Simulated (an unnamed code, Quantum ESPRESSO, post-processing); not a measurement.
# 1T-NiTe2, layer by layer, part 3 of 8

What does each added layer of 1T-NiTe2 bring in screening, and what does it do to the gap?

Quantum ESPRESSO 7.5; plane-wave DFT, PBE, GBRV ultrasoft pseudopotentials; geometry by the unnamed code with PAW datasets.

So far. Step 5 (SCF with pw.x, 1 layer: field 0.1 V/Å): By band count these two levels touch or overlap: there is no gap, and they are no band edges. Step 6 (Potential by pp.x, 1 layer): The slope in the vacuum is 0.100 eV/Å for an applied 0.10 V/Å, as it should be.

## (7) Band structure, 1 layer: no field

A bands run reads the converged density and follows the path given under K_POINTS.

Contents of n1.f0.bands.in:

```
&control
  prefix = 'n1.f0.bands'
  outdir = './out'
  pseudo_dir = './pseudo'
  calculation = 'bands'
  tefield = .true.
  dipfield = .true.
/
&system
  ibrav = 0
  nat = 3
  ntyp = 2
  ecutwfc = 40
  ecutrho = 200
  occupations = 'smearing'
  smearing = 'fd'
  degauss = 0.004
  edir = 3
  emaxpos = 0.97
  eopreg = 0.04
  eamp = 0.0
  nbnd = 19
/
&electrons
  conv_thr = 1e-07
  mixing_beta = 0.4
  electron_maxstep = 120
  mixing_mode = 'local-TF'
/
ATOMIC_SPECIES
  Te  127.6000  te_pbe_v1.uspp.F.UPF
  Ni  58.6934  ni_pbe_v1.4.uspp.F.UPF
CELL_PARAMETERS angstrom
  3.80031579018018 0.00000000000000 0.00000000000000
  -1.90015789509009 3.29117001669917 -0.00000000000000
  0.00000000000000 0.00000000000000 19.50396166100000
ATOMIC_POSITIONS crystal
  Te  0.666666666667 0.333333333333 0.430602001015
  Ni  0.000000000000 -0.000000000000 0.500000000111
  Te  0.333333333333 0.666666666667 0.569397998875
K_POINTS crystal_b
4
  0.0000000000 0.0000000000 0.0000000000 12
  0.5000000000 0.0000000000 0.0000000000 12
  0.3333333333 0.3333333333 0.0000000000 12
  0.0000000000 0.0000000000 0.0000000000 1
```

Launch:

```sh
$ cp -r out/n1.f0.save out/n1.f0.bands.save
$ cp out/n1.f0.xml out/n1.f0.bands.xml
$ OMP_NUM_THREADS=1 mpirun -n 4 pw.x -nk 4 -in n1.f0.bands.in > n1.f0.bands.out
```

The log of the run:

```text
[banner, memory and clock lines left out]
Program PWSCF v.7.5 starts

          URL

     Presently no symmetry can be used with electric field

     Atomic positions and unit cell read from directory:
     ./out/n1.f0.bands.save/

     G-vector sticks info

     bravais-lattice index     =            0
     lattice parameter (alat)  =       7.1816  a.u.
     unit-cell volume          =    1646.2259 (a.u.)^3
     number of atoms/cell      =            3
     number of atomic types    =            2
     number of electrons       =        30.00
     number of Kohn-Sham states=           19
     kinetic-energy cutoff     =      40.0000  Ry
     charge density cutoff     =     200.0000  Ry
     Exchange-correlation=  SLA  PW   PBX  PBC
                           (   1   4   3   4   0   0   0)

     celldm(1)=   7.181556  celldm(2)=   0.000000  celldm(3)=   0.000000
     celldm(4)=   0.000000  celldm(5)=   0.000000  celldm(6)=   0.000000

     crystal axes: (cart. coord. in units of alat)
               a(1) = (   1.000000   0.000000   0.000000 )
               a(2) = (  -0.500000   0.866025  -0.000000 )
               a(3) = (   0.000000   0.000000   5.132195 )

     reciprocal axes: (cart. coord. in units 2 pi/alat)
               b(1) = (  1.000000  0.577350 -0.000000 )
               b(2) = (  0.000000  1.154701  0.000000 )
               b(3) = ( -0.000000  0.000000  0.194848 )

     PseudoPot. # 1 for Te read from file:
     ./pseudo/te_pbe_v1.uspp.F.UPF
     Pseudo is Ultrasoft + core correction, Zval =  6.0
     Generated by new atomic code, or converted to UPF format
     Using radial grid of  891 points,  5 beta functions with:
                l(1) =   0
                l(2) =   0
                l(3) =   1
                l(4) =   1
                l(5) =   2
     Q(r) pseudized with  6 coefficients,  rinner =    1.800   1.800   1.800
                                                       1.800   1.800

     PseudoPot. # 2 for Ni read from file:
     ./pseudo/ni_pbe_v1.4.uspp.F.UPF
     Pseudo is Ultrasoft + core correction, Zval = 18.0
     Generated by new atomic code, or converted to UPF format
     Using radial grid of  865 points,  6 beta functions with:
                l(1) =   0
                l(2) =   0
                l(3) =   1
                l(4) =   1
                l(5) =   2
                l(6) =   2
     Q(r) pseudized with 10 coefficients,  rinner =    0.980   0.980   0.980
                                                       0.980   0.980

     atomic species   valence    mass     pseudopotential
     Te                6.00   127.60000     Te( 1.00)
     Ni               18.00    58.69340     Ni( 1.00)

     No symmetry found

   Cartesian axes

     site n.     atom                  positions (alat units)
         1        Te     tau(   1) = (   0.5000000   0.2886751   2.2099334  )
         2        Ni     tau(   2) = (   0.0000000   0.0000000   2.5660975  )
         3        Te     tau(   3) = (  -0.0000000   0.5773503   2.9222616  )

     number of k points=    37  Fermi-Dirac smearing, width (Ry)=  0.0040
                       cart. coord. in units 2pi/alat
        k(    1) = (   0.0000000   0.0000000   0.0000000), wk =   0.0540541
        k(    2) = (   0.0416667   0.0240563   0.0000000), wk =   0.0540541
        k(    3) = (   0.0833333   0.0481125   0.0000000), wk =   0.0540541
        k(    4) = (   0.1250000   0.0721688   0.0000000), wk =   0.0540541
        k(    5) = (   0.1666667   0.0962250   0.0000000), wk =   0.0540541
        k(    6) = (   0.2083333   0.1202813   0.0000000), wk =   0.0540541
        k(    7) = (   0.2500000   0.1443376   0.0000000), wk =   0.0540541
        k(    8) = (   0.2916667   0.1683938   0.0000000), wk =   0.0540541
        k(    9) = (   0.3333333   0.1924501   0.0000000), wk =   0.0540541
        k(   10) = (   0.3750000   0.2165064   0.0000000), wk =   0.0540541
        k(   11) = (   0.4166667   0.2405626   0.0000000), wk =   0.0540541
        k(   12) = (   0.4583333   0.2646189   0.0000000), wk =   0.0540541
        k(   13) = (   0.5000000   0.2886751   0.0000000), wk =   0.0540541
        k(   14) = (   0.4861111   0.3127314   0.0000000), wk =   0.0540541
        k(   15) = (   0.4722222   0.3367877   0.0000000), wk =   0.0540541
        k(   16) = (   0.4583333   0.3608439   0.0000000), wk =   0.0540541
        k(   17) = (   0.4444444   0.3849002   0.0000000), wk =   0.0540541
        k(   18) = (   0.4305556   0.4089564   0.0000000), wk =   0.0540541
        k(   19) = (   0.4166667   0.4330127   0.0000000), wk =   0.0540541
        k(   20) = (   0.4027778   0.4570690   0.0000000), wk =   0.0540541
        k(   21) = (   0.3888889   0.4811252   0.0000000), wk =   0.0540541
        k(   22) = (   0.3750000   0.5051815   0.0000000), wk =   0.0540541
        k(   23) = (   0.3611111   0.5292377   0.0000000), wk =   0.0540541
        k(   24) = (   0.3472222   0.5532940   0.0000000), wk =   0.0540541
        k(   25) = (   0.3333333   0.5773503   0.0000000), wk =   0.0540541
        k(   26) = (   0.3055556   0.5292377   0.0000000), wk =   0.0540541
        k(   27) = (   0.2777778   0.4811252   0.0000000), wk =   0.0540541
        k(   28) = (   0.2500000   0.4330127   0.0000000), wk =   0.0540541
        k(   29) = (   0.2222222   0.3849002   0.0000000), wk =   0.0540541
        k(   30) = (   0.1944444   0.3367877   0.0000000), wk =   0.0540541
        k(   31) = (   0.1666667   0.2886751   0.0000000), wk =   0.0540541
        k(   32) = (   0.1388889   0.2405626   0.0000000), wk =   0.0540541
        k(   33) = (   0.1111111   0.1924501   0.0000000), wk =   0.0540541
        k(   34) = (   0.0833333   0.1443376   0.0000000), wk =   0.0540541
        k(   35) = (   0.0555556   0.0962250   0.0000000), wk =   0.0540541
        k(   36) = (   0.0277778   0.0481125   0.0000000), wk =   0.0540541
        k(   37) = (   0.0000000   0.0000000   0.0000000), wk =   0.0540541

     Dense  grid:    78519 G-vectors     FFT dimensions: (  36,  36, 180)

     Smooth grid:    56351 G-vectors     FFT dimensions: (  30,  30, 150)

     Check: negative core charge=   -0.000002

     The potential is recalculated from file :
     ./out/n1.f0.bands.save/charge-density

     negative rho (up, down):  9.189E-04 0.000E+00

     Adding external electric field

     Computed dipole along edir(3) :
        Dipole                0.0000 Ry au,          0.0000 Debye
        Dipole field          0.0000 Ry au,

        Potential amp.       -0.0000 Ry
        Total length         35.3829 bohr

     Starting wfcs are   21 randomized atomic wfcs

     Band Structure Calculation
     Davidson diagonalization with overlap

[...]
k = 0.1667 0.0962 0.0000 (  7027 PWs)   bands (ev):

  -104.3909 -64.7952 -64.7950 -64.7836 -13.5472 -11.7149  -5.0802  -4.5738
    -4.1016  -3.2734  -3.0530  -2.5473  -1.5915  -0.9225  -0.8713  -0.2410
     0.9148   3.5048   3.7915

          k = 0.2083 0.1203 0.0000 (  7033 PWs)   bands (ev):

  -104.3909 -64.7953 -64.7950 -64.7836 -13.3790 -11.6398  -4.9641  -4.7650
    -4.0642  -3.5603  -3.0918  -2.6432  -1.8632  -1.1398  -0.9767  -0.4380
     0.8814   3.6194   3.8893

          k = 0.2500 0.1443 0.0000 (  7017 PWs)   bands (ev):

  -104.3909 -64.7954 -64.7951 -64.7836 -13.1807 -11.5621  -5.0518  -4.8115
    -4.0244  -3.8742  -3.1227  -2.7115  -2.0653  -1.4120  -1.2747  -0.3427
     0.8439   3.4199   3.9790

          k = 0.2917 0.1684 0.0000 (  7008 PWs)   bands (ev):

  -104.3908 -64.7955 -64.7951 -64.7836 -12.9577 -11.4914  -5.3523  -4.7807
    -4.0600  -3.9868  -3.1367  -2.7586  -2.2542  -1.6780  -1.5768  -0.1816
     0.8067   3.1317   4.0806

          k = 0.3333 0.1925 0.0000 (  7034 PWs)   bands (ev):

  -104.3909 -64.7957 -64.7951 -64.7836 -12.7178 -11.4393  -5.6987  -4.8639
    -4.0419  -3.9561  -3.1252  -2.7954  -2.4430  -1.9315  -1.8166  -0.0325
     0.7729   2.8735   4.1606

          k = 0.3750 0.2165 0.0000 (  7042 PWs)   bands (ev):

  -104.3909 -64.7959 -64.7952 -64.7836 -12.4721 -11.4183  -6.0333  -4.9875
    -3.9350  -3.9289  -3.0814  -2.8230  -2.5941  -2.1680  -2.0119   0.0801
     0.7449   2.6697   4.2620

          k = 0.4167 0.2406 0.0000 (  7044 PWs)   bands (ev):

  -104.3908 -64.7960 -64.7952 -64.7835 -12.2375 -11.4370  -6.3056  -5.0927
    -3.9234  -3.8268  -3.0027  -2.8172  -2.6776  -2.3844  -2.1935   0.1489
     0.7242   2.5300   4.4103

          k = 0.4583 0.2646 0.0000 (  7040 PWs)   bands (ev):

  -104.3908 -64.7960 -64.7952 -64.7835 -12.0440 -11.4895  -6.4817  -5.1609
    -3.9185  -3.7762  -2.8907  -2.7550  -2.6953  -2.5784  -2.3740   0.1811
     0.7114   2.4521   4.5227

          k = 0.5000 0.2887 0.0000 (  7044 PWs)   bands (ev):

  -104.3908 -64.7960 -64.7952 -64.7835 -11.9578 -11.5267  -6.5425  -5.1844
    -3.9174  -3.7645  -2.7559  -2.7403  -2.7397  -2.6156  -2.5081   0.1896
     0.7071   2.4276   4.5131

          k = 0.4861 0.3127 0.0000 (  7040 PWs)   bands (ev):

  -104.3908 -64.7960 -64.7952 -64.7835 -11.9541 -11.5247  -6.5363  -5.1827
    -3.9162  -3.7722  -2.8756  -2.7504  -2.7260  -2.5381  -2.4972   0.1906
     0.6616   2.4729   4.5840

          k = 0.4722 0.3368 0.0000 (  7044 PWs)   bands (ev):

  -104.3908 -64.7960 -64.7952 -64.7835 -11.9431 -11.5190  -6.5178  -5.1777
    -3.9130  -3.8004  -3.0481  -2.7765  -2.7278  -2.4693  -2.4398   0.1919
     0.5369   2.6037   4.7838

          k = 0.4583 0.3608 0.0000 (  7046 PWs)   bands (ev):

  -104.3908 -64.7960 -64.7952 -64.7835 -11.9249 -11.5100  -6.4872  -5.1701
    -3.9068  -3.8654  -3.2142  -2.8123  -2.7329  -2.4333  -2.3635   0.1903
     0.3612   2.8055   5.0249

          k = 0.4444 0.3849 0.0000 (  7036 PWs)   bands (ev):

  -104.3908 -64.7960 -64.7952 -64.7835 -11.8999 -11.4987  -6.4452  -5.1608
    -3.9902  -3.8962  -3.3370  -2.8546  -2.7400  -2.3963  -2.3083   0.1656
     0.1823   3.0547   5.1200

          k = 0.4306 0.4090 0.0000 (  7024 PWs)   bands (ev):

  -104.3908 -64.7959 -64.7952 -64.7835 -11.8685 -11.4862  -6.3927  -5.1513
    -4.1763  -3.8800  -3.4030  -2.9033  -2.7493  -2.3635  -2.2702  -0.0236
     0.1652   3.3193   5.2537

          k = 0.4167 0.4330 0.0000 (  7056 PWs)   bands (ev):

  -104.3908 -64.7960 -64.7953 -64.7835 -11.8315 -11.4743  -6.3311  -5.1432
    -4.3967  -3.8564  -3.4293  -2.9603  -2.7602  -2.3390  -2.2458  -0.1857
     0.1372   3.5611   5.3840

          k = 0.4028 0.4571 0.0000 (  7050 PWs)   bands (ev):

  -104.3908 -64.7959 -64.7954 -64.7835 -11.7894 -11.4648  -6.2628  -5.1383
    -4.6227  -3.8240  -3.4342  -3.0273  -2.7723  -2.3240  -2.2317  -0.3067
     0.0975   3.7438   5.4555

          k = 0.3889 0.4811 0.0000 (  7042 PWs)   bands (ev):

  -104.3908 -64.7959 -64.7955 -64.7835 -11.7433 -11.4603  -6.1915  -5.1384
    -4.8337  -3.7815  -3.4290  -3.1054  -2.7851  -2.3171  -2.2264  -0.3795
     0.0457   3.8495   5.4376

          k = 0.3750 0.5052 0.0000 (  7029 PWs)   bands (ev):

  -104.3908 -64.7958 -64.7955 -64.7834 -11.6942 -11.4631  -6.1234  -5.1451
    -5.0130  -3.7286  -3.4196  -3.1930  -2.7975  -2.3141  -2.2287  -0.4043
    -0.0177   3.8885   5.4618

          k = 0.3611 0.5292 0.0000 (  7043 PWs)   bands (ev):

  -104.3908 -64.7958 -64.7956 -64.7834 -11.6434 -11.4761  -6.0679  -5.1594
    -5.1440  -3.6663  -3.4109  -3.2850  -2.8086  -2.3096  -2.2384  -0.3866
    -0.0914   3.8880   5.5340

          k = 0.3472 0.5533 0.0000 (  7033 PWs)   bands (ev):

  -104.3908 -64.7958 -64.7956 -64.7834 -11.5923 -11.5018  -6.0350  -5.2115
    -5.1815  -3.6007  -3.4062  -3.3693  -2.8166  -2.2987  -2.2548  -0.3349
    -0.1728   3.8752   5.6430

          k = 0.3333 0.5774 0.0000 (  7047 PWs)   bands (ev):

  -104.3908 -64.7957 -64.7957 -64.7834 -11.5425 -11.5424  -6.0264  -5.2107
    -5.2107  -3.5627  -3.4093  -3.4093  -2.8195  -2.2781  -2.2781  -0.2583
    -0.2583   3.8684   5.7790

          k = 0.3056 0.5292 0.0000 (  7043 PWs)   bands (ev):

  -104.3908 -64.7958 -64.7956 -64.7835 -11.6739 -11.4529  -6.0226  -5.2812
    -5.0590  -3.6477  -3.4498  -3.2640  -2.8051  -2.3415  -2.1994  -0.4238
    -0.0634   3.9058   5.3450

          k = 0.2778 0.4811 0.0000 (  7055 PWs)   bands (ev):

  -104.3908 -64.7958 -64.7955 -64.7835 -11.8717 -11.3878  -5.9381  -5.3433
    -4.8175  -3.7140  -3.5463  -3.0502  -2.7626  -2.4149  -2.0623  -0.5519
     0.1384   4.0191   4.8904

          k = 0.2500 0.4330 0.0000 (  7029 PWs)   bands (ev):

  -104.3908 -64.7958 -64.7954 -64.7835 -12.1222 -11.3575  -5.7332  -5.3648
    -4.5650  -3.7167  -3.6942  -2.8287  -2.7158  -2.4579  -1.8621  -0.6135
     0.2940   4.1799   4.5482

          k = 0.2222 0.3849 0.0000 (  7005 PWs)   bands (ev):

  -104.3908 -64.7957 -64.7952 -64.7835 -12.4038 -11.3668  -5.4236  -5.3241
    -4.3484  -3.8723  -3.6639  -2.7101  -2.6054  -2.4089  -1.6084  -0.5911
     0.3606   4.3267   4.3464

          k = 0.1944 0.3368 0.0000 (  7015 PWs)   bands (ev):

  -104.3908 -64.7956 -64.7952 -64.7836 -12.6938 -11.4131  -5.2176  -5.0676
    -4.1925  -4.0313  -3.5689  -2.7260  -2.3679  -2.2818  -1.3295  -0.4732
     0.3268   4.2517   4.3684

          k = 0.1667 0.2887 0.0000 (  7019 PWs)   bands (ev):

  -104.3909 -64.7955 -64.7951 -64.7836 -12.9732 -11.4873  -5.0573  -4.8307
    -4.0891  -4.0331  -3.4471  -2.7242  -2.1226  -2.0935  -1.0718  -0.2580
     0.2294   4.1735   4.2034

          k = 0.1389 0.2406 0.0000 (  7039 PWs)   bands (ev):

  -104.3909 -64.7954 -64.7951 -64.7836 -13.2277 -11.5767  -4.8648  -4.8630
    -4.0858  -3.6997  -3.3162  -2.6905  -1.9398  -1.7631  -0.9024   0.0349
     0.1500   3.9198   4.0465

          k = 0.1111 0.1925 0.0000 (  7039 PWs)   bands (ev):

  -104.3909 -64.7952 -64.7950 -64.7837 -13.4469 -11.6685  -5.0018  -4.6634
    -4.1002  -3.3315  -3.1935  -2.6110  -1.6932  -1.3770  -0.8789   0.1760
     0.3597   3.6508   3.8875

          k = 0.0833 0.1443 0.0000 (  7053 PWs)   bands (ev):

  -104.3909 -64.7951 -64.7950 -64.7837 -13.6234 -11.7513  -5.1413  -4.4749
    -4.1263  -3.1025  -3.0910  -2.4921  -1.3200  -1.0770  -0.8555   0.3140
     0.6542   3.4276   3.7333

          k = 0.0556 0.0962 0.0000 (  7033 PWs)   bands (ev):

  -104.3909 -64.7950 -64.7949 -64.7837 -13.7526 -11.8164  -5.2512  -4.3189
    -4.1524  -3.0150  -3.0030  -2.3926  -1.1629  -0.8418  -0.5211   0.5368
     0.8595   3.2564   3.6021

          k = 0.0278 0.0481 0.0000 (  7037 PWs)   bands (ev):

  -104.3909 -64.7949 -64.7949 -64.7837 -13.8313 -11.8579  -5.3202  -4.2146
    -4.1710  -2.9689  -2.9639  -2.3388  -1.2625  -0.4025  -0.2853   0.8102
     0.9457   3.1427   3.4944

          k = 0.0000 0.0000 0.0000 (  7017 PWs)   bands (ev):

  -104.3909 -64.7949 -64.7949 -64.7837 -13.8577 -11.8720  -5.3436  -4.1776
    -4.1776  -2.9532  -2.9532  -2.3225  -1.3003  -0.2112  -0.2112   0.9542
     0.9542   3.1011   3.4372

     XML data file, pseudopotentials, collected wavefunctions

```

Numbers from this step:

| Property | Result |
| --- | --- |
| dipole along the normal | 0 e·Å |
| valence top, on the run's zero | -0.2112 eV |
| conduction bottom, on the run's zero | -0.6135 eV |

Band numbers count within the set of bands kept for display. The electronic bands at the labelled points (eV, zero at the Fermi level; # counts the bands kept):

```tsv
point	#6	#7	#8	#9	#10	#11	#12	#13
Γ	-1.89	-0.86	0.22	0.22	1.39	1.39	3.54	3.87
halfway	-2.28	-1.63	-0.98	-0.84	0.09	1.28	3.86	4.42
M	-2.30	-2.30	-2.18	-2.07	0.63	1.14	2.86	4.95
halfway	-2.52	-2.32	-1.90	-1.81	0.25	0.57	4.00	5.82
K	-2.97	-2.38	-1.84	-1.84	0.18	0.18	4.30	6.22
halfway	-2.29	-1.69	-1.66	-0.64	0.18	0.67	4.61	4.64
Γ	-1.89	-0.86	0.22	0.22	1.39	1.39	3.54	3.87
```

By band count these two levels touch or overlap: there is no gap, and they are no band edges.

## (8) Polarisability from the dipole between 0 and 0.1 V/A, 1 layer

This step gave:

* change of slope in the vacuum: 0.09996 eV/Å
* polarisability a cell: 5.599 Å³
* sheet polarisability 4πα/A: 5.626 Å

The change of the potential energy, second field less first by z:

z (Å), change of the potential energy, second field less first (eV) and a bar from the least value:
```
      0.0     -0.346 #######
      0.5     -0.643 
      1.0     -0.593 #
      1.5     -0.543 ##
      2.0     -0.493 ####
      2.5     -0.443 #####
      3.0     -0.393 ######
      3.5     -0.343 #######
      4.0     -0.293 ########
      4.5     -0.243 ##########
      5.0     -0.194 ###########
      5.5     -0.146 ############
      6.0     -0.100 #############
      6.5     -0.060 ##############
      7.0     -0.029 ###############
      7.5     -0.011 ###############
      8.0     -0.004 ###############
      8.5     -0.001 ################
      9.0      0.000 ################
      9.5      0.000 ################
     10.0      0.000 ################
     10.5      0.000 ################
     11.0      0.000 ################
     11.5      0.004 ################
     12.0      0.011 ################
     12.5      0.029 ################
     13.0      0.060 #################
     13.5      0.101 ##################
     14.0      0.148 ###################
     14.5      0.196 ####################
     15.0      0.245 ######################
     15.5      0.295 #######################
     16.0      0.345 ########################
     16.5      0.395 #########################
     17.0      0.445 ##########################
     17.5      0.495 ############################
     18.0      0.545 #############################
     18.5      0.595 ##############################
     19.0      0.500 ############################
```

(Continued in part 4 of 8.)

[Logs are printed without paths, hosts, clocks, repeated set-up lines and the standing remarks that a program may print on its own settings, such as how far it seeks lower states.]

[Hosts, paths, dates, database ids (printed as entryN), source tags and the programs' standing remarks are cut or masked in the printed files.]

[Maps of the electrostatic potential energy from the unnamed code leave out the sawtooth potential of an applied field or a dipole correction, so their vacuum need not be flat; planar profiles and work functions include it.]
